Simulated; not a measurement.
**What other settings do to the phonons of KNaLi2S2 (built on the sites of a database entry of KLiS)**

Wanted: the effect of changed and faulty phonon settings on KNaLi2S2 (built on the sites of a database entry of KLiS).

Method: DFT PBEsol, scalar-relativistic, plane waves, PAW.

The structure was built from a prototype and need not be the compound's stable phase.

### 1. Starting point

Symmetry: P4mm, No. 99, tetragonal system. The conventional cell has a = 4.135 Å, b = 4.135 Å, c = 6.805 Å, α = 90.00°, β = 90.00°, γ = 90.00°. Na has 4 Li at 3.03 Å and 6 S at 3.04 to 3.55 Å nearest. Nearest to K lie 6 S at 3.04 to 3.76 Å and 4 Li at 3.16 Å and 4 Na at 3.66 Å. Li has 4 S at 2.46 to 2.48 Å nearest. Nearest to S lie 4 Li at 2.46 Å and 4 K at 3.11 Å and 2 Na at 3.26 to 3.55 Å. S has 4 Li at 2.48 Å and 2 K at 3.04 to 3.76 Å and 4 Na at 3.04 Å nearest. Farther neighbours and most contacts between anions are not listed.

Structure file:

```cif
data_structure
_symmetry_space_group_name_H-M 'P4mm'
_symmetry_Int_Tables_number 99
_cell_length_a 4.1352
_cell_length_b 4.1352
_cell_length_c 6.8049
_cell_angle_alpha 90.000
_cell_angle_beta 90.000
_cell_angle_gamma 90.000
_cell_volume 116.36
loop_
_atom_site_label
_atom_site_type_symbol
_atom_site_symmetry_multiplicity
_atom_site_Wyckoff_symbol
_atom_site_fract_x
_atom_site_fract_y
_atom_site_fract_z
_atom_site_occupancy
Na1 Na 1 b 0.50000 0.50000 0.67080 1
K1 K 1 a 0.00000 0.00000 0.34814 1
Li1 Li 2 c 0.50000 0.00000 0.99681 1
S1 S 1 b 0.50000 0.50000 0.19186 1
S2 S 1 a 0.00000 0.00000 0.79558 1
```

### 2. Zone-centre response

The cell comes from relaxations at this level that are not shown. The zone centre comes first: it holds the modes that light can see, as far as symmetry allows. The response to a homogeneous field gives the Born charges and the dielectric tensor.

Input file input.yaml:

```yaml
crystal:
  lattice:
    - [4.1352312813, 0.0, 0.0]
    - [0.0, 4.1352312813, 0.0]
    - [0.0, 0.0, 6.8048681843]
  atoms:
    - { symbol: Na, position: [0.5, 0.0, 0.6707989672] }
    - { symbol: K, position: [0.0, 0.5, 0.348135152] }
    - { symbol: Li, position: [0.5, 0.5, -0.0031851452] }
    - { symbol: Li, position: [0.0, 0.0, -0.0031851452] }
    - { symbol: S, position: [0.5, 0.0, 0.1918550951] }
    - { symbol: S, position: [0.0, 0.5, 0.7955810763] }
kpoints:
  mp_grid: { grid: [6, 6, 4] }
hamiltonian:
  xc: pbesol
scf:
  occupations: { method: fixed }
output:
  eigenvalues: true
phonons:
  method: dfpt
  dielectric: true
  rigid_motions: translations
```

Launch:

```bash
$ dft run input.yaml --threads 8 --pin off --max-ram 14336MiB --backend cpu --events-out ev --progress --plain --runs-dir out
```

Numbers of over 12 decimals in the logs are rounded to 6 here.

The log of the run:

```text
Engine: dft, x86_64-unknown-linux-gnu
Pseudopotentials: kind: paw
Pseudopotential: Na, paw, valence charge 9, recommended cutoff 420 eV (normal), Na.paw
Pseudopotential: K, paw, valence charge 9, recommended cutoff 420 eV (normal), K.paw
Pseudopotential: Li, paw, valence charge 3, recommended cutoff 420 eV (normal), Li.paw
Pseudopotential: S, paw, valence charge 6, recommended cutoff 420 eV (normal), S.paw
Functional definition: PBEsol
  exchange = pbesol_x
  correlation = pbesol_c
Crystal: 6 atoms, lattice volume = 116.364 Å³
Basis set: ecut = 420 eV, 2271 PW (Γ), exchange–correlation on 60×60×96 points (8 copies of the dense FFT grid, shifted against one another)
Bands: 24, of which v1, the nominal top of the filled ones, is band 18 counted from 1 (17 counted from 0)
Symmetry: 8 space group operations
k-points: 76 of 144 (irreducible under 1 space group operation, time reversal used)
Non-local potential: Na, projectors of the file, l = 0: 3, l = 1: 2, l = 2: 1
Non-local potential: K, projectors of the file, l = 0: 3, l = 1: 2, l = 2: 2
Non-local potential: Li, projectors of the file, l = 0: 3, l = 1: 2, l = 2: 1
Non-local potential: S, projectors of the file, l = 0: 2, l = 1: 2, l = 2: 2
PAW form: soft (Blöchl's): semilocal exchange-correlation on the pseudo side does not see the compensation charge
PAW frozen core: Na, regenerated for the run's functional, and the local potential with it (the file was generated under x = pbe(κ = 0.804, μ = 0.219515), c = pbe(β = 0.066725))
PAW frozen core: K, regenerated for the run's functional, and the local potential with it (the file was generated under x = pbe(κ = 0.804, μ = 0.219515), c = pbe(β = 0.066725))
PAW frozen core: S, regenerated for the run's functional, and the local potential with it (the file was generated under x = pbe(κ = 0.804, μ = 0.219515), c = pbe(β = 0.066725))
PAW one-centre angular grid: Na, 110 points (default); XC on 64 Gauss nodes
PAW one-centre angular grid: K, 110 points (default); XC on 64 Gauss nodes
PAW one-centre angular grid: Li, 110 points (default); XC on 64 Gauss nodes
PAW one-centre angular grid: S, 110 points (default); XC on 64 Gauss nodes
Initial density: superposition of atomic densities (neutral atoms: chi_scale 0, normalization atom), corrected by the library's trained network
Initial wavefunctions: pseudopotential atomic-orbital guess
Functional: x = pbesol(κ = 0.804, μ = 0.123457), c = pbesol(β = 0.046)
SCF iter   1: F=—  HF=-5175.034579 eV  |F-HF|=—  |Δ(HF+E_count)|=         —  Δρ=3.87e-3  dr2=3.12e-2  ethr=1.77e-3  ⟨swp⟩=4.9  Hψ=7179  notcnv=0  defer=273
preconditioner: auto → Resta (q_TF=auto, 2.244 Å⁻¹)  ε∞=2.9  [insulator: Δε(μ)=2.634 eV  Ē_g=11.602 eV  n_scr=20 (ndim 8)  ℏωp=16.1 eV  f_vac=0.025  ε∞_Penn≈2.9]
SCF iter   2: F=—  HF=-5175.022419 eV  |F-HF|=—  |Δ(HF+E_count)|=   1.22e-2  Δρ=1.45e-3  dr2=3.76e-3  ethr=8.67e-5  ⟨swp⟩=2.6  Hψ=3130  notcnv=0  defer=302
SCF iter   3: F=—  HF=-5175.021370 eV  |F-HF|=—  |Δ(HF+E_count)|=   1.05e-3  Δρ=3.83e-4  dr2=1.35e-4  ethr=1.05e-5  ⟨swp⟩=2.5  Hψ=2764  notcnv=0  defer=302
SCF iter   4: F=—  HF=-5175.021398 eV  |F-HF|=—  |Δ(HF+E_count)|=   2.87e-5  Δρ=9.80e-5  dr2=1.71e-5  ethr=3.76e-7  ⟨swp⟩=2.9  Hψ=2811  notcnv=0  defer=274
SCF iter   5: F=—  HF=-5175.021397 eV  |F-HF|=—  |Δ(HF+E_count)|=   1.71e-6  Δρ=2.31e-5  dr2=8.22e-7  ethr=4.74e-8  ⟨swp⟩=2.0  Hψ=2762  notcnv=0  defer=123
SCF iter   6: F=—  HF=-5175.021397 eV  |F-HF|=—  |Δ(HF+E_count)|=   8.01e-7  Δρ=8.53e-6  dr2=1.00e-7  ethr=2.28e-9  ⟨swp⟩=2.0  Hψ=2477  notcnv=0  defer=123
SCF iter   7: F=—  HF=-5175.021397 eV  |F-HF|=—  |Δ(HF+E_count)|=   6.03e-8  Δρ=2.12e-6  dr2=7.73e-9  ethr=2.78e-10  ⟨swp⟩=2.0  Hψ=2472  notcnv=0  defer=123
SCF iter   8: F=—  HF=-5175.021397 eV  |F-HF|=—  |Δ(HF+E_count)|=   7.70e-9  Δρ=4.98e-7  dr2=4.93e-10  ethr=2.15e-11  ⟨swp⟩=2.0  Hψ=2529  notcnv=0  defer=123
SCF iter   9: F=-5175.021397 eV  HF=-5175.021397 eV  |F-HF|=2.36e-11  |Δ(HF+E_count)|=  3.27e-10  Δρ=1.79e-7  dr2=5.27e-11  ethr=1.00e-12  ⟨swp⟩=11.9  Hψ=11766  notcnv=0
SCF 1 converged in 9 iterations: F = -5175.021397 eV  dr2 = 5.27e-11
  greatest PAW one-centre occupation: 1.000 electrons in one spin orbital (limit 2), on the Li atom at site 3 (counted from 0), in its partial waves of l = 0
DFPT response loops at Γ: preconditioner auto → Resta (q_TF=auto, 2.244 Å⁻¹)  ε∞=4.7 (no band partly filled); β = 1.00, the filter's whole step (`scf.mixing.beta` (0.50) is not read by the response loops at its default; to damp them type it under 1.00, their step now; it binds the ground state too); Broyden in place of MSR1
── the response to a field inside a basis, on 6×6×4 k-points: an SCF that follows is theirs, and a resumed run solves both again ──
Bands: 19, of which v1, the nominal top of the filled ones, is band 18 counted from 1 (17 counted from 0)
k-points: 12 of 144 (time reversal used)
Initial density: handed on by an earlier stage of this run
Initial wavefunctions: pseudopotential atomic-orbital guess (no wavefunctions were taken with the density)
Eigensolver: Dense (12 Hₖ)
SCF iter   1: F=—  HF=-5175.015618 eV  |F-HF|=—  |Δ(HF+E_count)|=         —  Δρ=8.96e-5  dr2=1.92e-6  ethr=1.00e-1
preconditioner: auto → Resta (q_TF=auto, 2.244 Å⁻¹)  ε∞=3.7  [insulator: Δε(μ)=3.272 eV  Ē_g=9.894 eV  n_scr=20 (ndim 8)  ℏωp=16.1 eV  f_vac=0.020  ε∞_Penn≈3.7]
SCF iter   2: F=—  HF=-5175.015621 eV  |F-HF|=—  |Δ(HF+E_count)|=   2.30e-6  Δρ=4.79e-5  dr2=5.45e-7  ethr=5.32e-9
SCF iter   3: F=-5175.015622 eV  HF=-5175.015622 eV  |F-HF|=1.26e-9  |Δ(HF+E_count)|=   9.55e-7  Δρ=1.80e-6  dr2=5.33e-9  ethr=1.52e-9
SCF 1 converged in 3 iterations: F = -5175.015622 eV  dr2 = 5.33e-9
DFPT response loops at Γ: preconditioner auto → Resta (q_TF=auto, 2.244 Å⁻¹)  ε∞=4.3 (no band partly filled); β = 1.00, the filter's whole step (`scf.mixing.beta` (0.50) is not read by the response loops at its default; to damp them type it under 1.00, their step now; it binds the ground state too); Broyden in place of MSR1
WARN: field response: ε∞ stands inside a basis, on 6×6×4 points; the force constants stand on the 6×6×4 k-mesh, whose period is 13.22 times the interband length at k = (0.0000, 0.0000, 0.0000), direct gap 2.734 eV, under 14: take them and everything formed from them as unconverged, and compare with a denser kpoints.mp_grid
SCF converged after 9 iterations
Free energy (F): -5175.021397 eV
Harris-Foulkes:  -5175.021397 eV  (|F-HF|=2.36e-11)
Internal energy: -5175.021397 eV  (E = F + TS)
E sigma→0 (E₀):  -5175.021397 eV
Fermi energy:    3.370157 eV
--- Per-component energies (eV) ---
  E_band       = -477.950240
  E_kinetic    = 635.641788
  E_local      = -2293.825600  (includes V_loc(G=0)·N_el)
  E_nonlocal   = 120.183363
  E_hartree    = 790.692564
  E_xc         = -388.163565
  E_vxc        = -419.389926  (∫ρ·V_xc dr)
  E_paw        = -2222.976424  (= ΣΔE_a)
  E_vpaw       = -101.945099  (= ΣTr[D̂ρ^β])
  E_aug_tail   = 0.000031  (compensation charges beyond the density's cutoff)
  E_ewald      = -1816.860033
  E_core_change = 0.286478  (= ΣΔE_core)
  E_smearing   = -0.000000  (= −TS)
  E_closure    = -0.000000  (closes the sum)
  Σ components = -5175.021397   (vs F -5175.021397, Δ=0.00e0)
--- Band table (eV; the first three rows and the last of 76) ---
  k-point 0: bands = [... 14 lower, 2.3526, 3.0618, 3.3606, 3.3606, 6.0948, 7.6652, 8.0602, 9.5000, ... 2 higher]
  k-point 1: bands = [... 14 lower, 2.3403, 2.6764, 3.3654, 3.3654, 6.6094, 7.9485, 8.0087, 9.6062, ... 2 higher]
  k-point 2: bands = [... 14 lower, 2.3282, 2.3282, 3.3702, 3.3702, 7.2823, 7.9624, 8.2637, 8.9241, ... 2 higher]
  k-point 75: bands = [... 14 lower, 2.0494, 2.1020, 2.2148, 2.2148, 7.9985, 8.8520, 8.8520, 9.2751, ... 2 higher]
--- Phonons (Γ-DFPT): 11 representative perturbations + reference, on 76 of 144 k-points (Σ response iterations 34) ---
  k mesh reduced under 1 symmetry operation, with k and −k counted as one. Each operation leaves every solved perturbation unchanged. A smaller set is not considered because the run solves the response to a homogeneous field
  ASR residual: 1.865e-4 → 0.000e0 eV/Å²; symmetrization residual: 1.411e-6 eV/Å²
  ASR residual per site (eV/Å²): 8.84e-5 1.31e-4 1.88e-5 1.88e-5 1.86e-4 1.72e-5
  Γ frequencies (cm⁻¹): 0.00 0.00 0.00 102.76 117.01 117.01 131.83 131.83 178.20 196.58 196.58 224.62 322.01 322.01 328.56 387.58 387.58 424.36
  ε∞ (high-frequency dielectric tensor):
        3.914419     0.000000     0.000000
        0.000000     3.914419     0.000000
        0.000000     0.000000     3.869838
  ε⁰ (static dielectric tensor: ions relaxed, cell fixed):
        9.874618    -0.000000     0.000000
       -0.000000     9.874618    -0.000000
        0.000000    -0.000000    12.172907
  ε⁰ − ε∞ (ionic part):
        5.960199    -0.000000     0.000000
       -0.000000     5.960199    -0.000000
        0.000000    -0.000000     8.303069
  softest optical mode at Γ: 102.76 cm⁻¹; the repairs (sum rule, projections) moved no ω² at Γ by more than (1.61 cm⁻¹)²
  Born effective charges Z* (e; rows j = field, columns β = displacement):
    site 0:
         1.16033    0.00000    0.00000
         0.00000    1.16033    0.00000
        -0.00000    0.00000    1.29564
    site 1:
         1.01165    0.00000    0.00000
         0.00000    1.01165    0.00000
        -0.00000    0.00000    1.11500
    site 2:
         0.99073    0.00000   -0.00000
         0.00000    0.90679    0.00000
        -0.00000    0.00000    0.65215
    site 3:
         0.90679    0.00000   -0.00000
         0.00000    0.99073    0.00000
        -0.00000    0.00000    0.65215
    site 4:
        -1.97727    0.00000   -0.00000
         0.00000   -1.97727    0.00000
         0.00000    0.00000   -1.86239
    site 5:
        -2.09223    0.00000    0.00000
         0.00000   -2.09223    0.00000
        -0.00000    0.00000   -1.85254
  Z* charge neutrality: 1.096e-2 e pre-enforcement
  solved inside a basis spanned on kpoints, on 6×6×4 k-points, its susceptibility summed on 8×8×6: ε∞ is read to err by 1.4e-2, Z* by 2.1e-2 e (field_mesh: kpoints solves on kpoints); Z* is corrected for what the basis lacks
  optical modes at Γ without the LO–TO term, one row a degenerate level:
      ω (cm⁻¹)  modes    IR ((D/Å)²/amu)
        102.76      1             3.7637
        117.01      2             2.6730
        131.83      2             4.2835
        178.20      1             2.0438
        196.58      2             0.5748
        224.62      1             0.5455
        322.01      2            19.6349
        328.56      1             0.0000
        387.58      2             0.6637
        424.36      1             3.8584
  optical modes at Γ + LO–TO along q̂ = [1.0000, 0.0000, 0.0000]:
      ω (cm⁻¹)  modes    IR ((D/Å)²/amu)
        102.76      1             3.7637
        117.01      1             1.3365
        121.76      1             0.0333
[...]
optical modes at Γ + LO–TO along q̂ = [0.0000, 1.0000, 0.0000]:
      ω (cm⁻¹)  modes    IR ((D/Å)²/amu)
[...]
404.73      1             9.7203
        424.36      1             3.8584
  optical modes at Γ + LO–TO along q̂ = [0.0000, 0.0000, 1.0000]:
      ω (cm⁻¹)  modes    IR ((D/Å)²/amu)
        117.01      2             2.6730
        131.83      2             4.2835
        139.73      1             0.7281
        196.58      2             0.5748
        206.18      1             1.4756
        239.08      1             2.5804
        322.01      2            19.6349
        328.56      1             0.0000
        387.58      2             0.6637
        449.47      1             5.4273
```

Elapsed: 30 s, on 8 threads of Intel Xeon Platinum 8488C (Sapphire Rapids), shared host; peak memory 1.3 GiB; 3.3 min of CPU time.

Reading the cycles: dr2 is the Hartree energy of the density residual (eV), the measure of convergence; HF is the Harris–Foulkes estimate of the energy, which meets the free energy F at convergence.

This step gave:

```
gap on the k-mesh                                       : 2.725 eV
volume per atom                                         : 19.39 Å³
sum-rule residual before enforcement                    : 1.86e-4 eV/Å²
miss of the charge sum rule                             : 0.01096 e
estimated error of the dielectric tensor                : 0.01432
estimated error of the Born charges                     : 0.02058 e
point group                                             : 4mm
highest optical mode at the zone centre (no LO-TO term) : 424.4 cm⁻¹
lowest optical zone-centre mode                         : 102.8 cm⁻¹
mean high-frequency dielectric constant                 : 3.900
largest Born charge (third of the trace)                : -2.012 e
mean static dielectric constant                         : 10.64
top of the zone-centre spectrum with the field          : 449.5 cm⁻¹
```

Without the LO-TO term. Patterns of degenerate modes are one choice out of their space. Modes at Γ, with each element's share of the kinetic energy:

```tsv
mode	frequency (cm⁻¹)	symmetry	Na %	K %	Li %	S %
1	0.0	acoustic	16	28	10	46
2	0.0	acoustic	16	28	10	46
3	0.0	acoustic	16	28	10	46
4	102.8	A1	73	1	0	26
5	117.0	E	81	12	1	6
6	117.0	E	81	12	1	6
7	131.8	E	2	43	4	51
8	131.8	E	2	43	4	51
9	178.2	A1	4	70	1	25
10	196.6	E	0	17	5	78
11	196.6	E	0	17	5	78
12	224.6	A1	5	0	0	94
13	322.0	E	0	0	84	16
14	322.0	E	0	0	84	16
15	328.6	B1	0	0	100	0
16	387.6	E	0	0	96	3
17	387.6	E	0	0	96	3
18	424.4	A1	2	1	89	8
```

Displacements in mode 4 (102.8 cm⁻¹), the largest set to 1:
```
Na1  0.00  0.00  1.00
K2   0.00  0.00 -0.08
Li3  0.00  0.00 -0.05
Li4  0.00  0.00 -0.05
S5   0.00  0.00 -0.50
S6   0.00  0.00 -0.10
```

Displacements in mode 5 (117.0 cm⁻¹), the largest set to 1:
```
Na1 -0.08  1.00  0.00
K2   0.02 -0.29  0.00
Li3  0.01 -0.03  0.00
Li4  0.00 -0.19  0.00
S5   0.02 -0.20  0.00
S6   0.01 -0.11  0.00
```

Before it was imposed, the acoustic sum rule was missed by 1.9e-4 eV/Å² and the charge sum rule by 0.011 e. Small misses are needed for a sound result but don't prove that mesh and cutoff are converged. The lowest optical mode is real, 103 cm⁻¹.

The log warns of the k mesh: “the force constants stand on the 6×6×4 k-mesh, whose period is 13.22 times the interband length at k = (0.0000, 0.0000, 0.0000), direct gap 2.734 eV, under 14: take them and everything formed from them as unconverged”.

(Part 1 of 2 ends here.)

[Logs are printed without paths, hosts, clocks, repeated set-up lines and the standing remarks that a program may print on its own settings, such as how far it seeks lower states.]

[Hosts, paths, dates, database ids (printed as entryN), source tags and the programs' standing remarks are cut or masked in the printed files.]
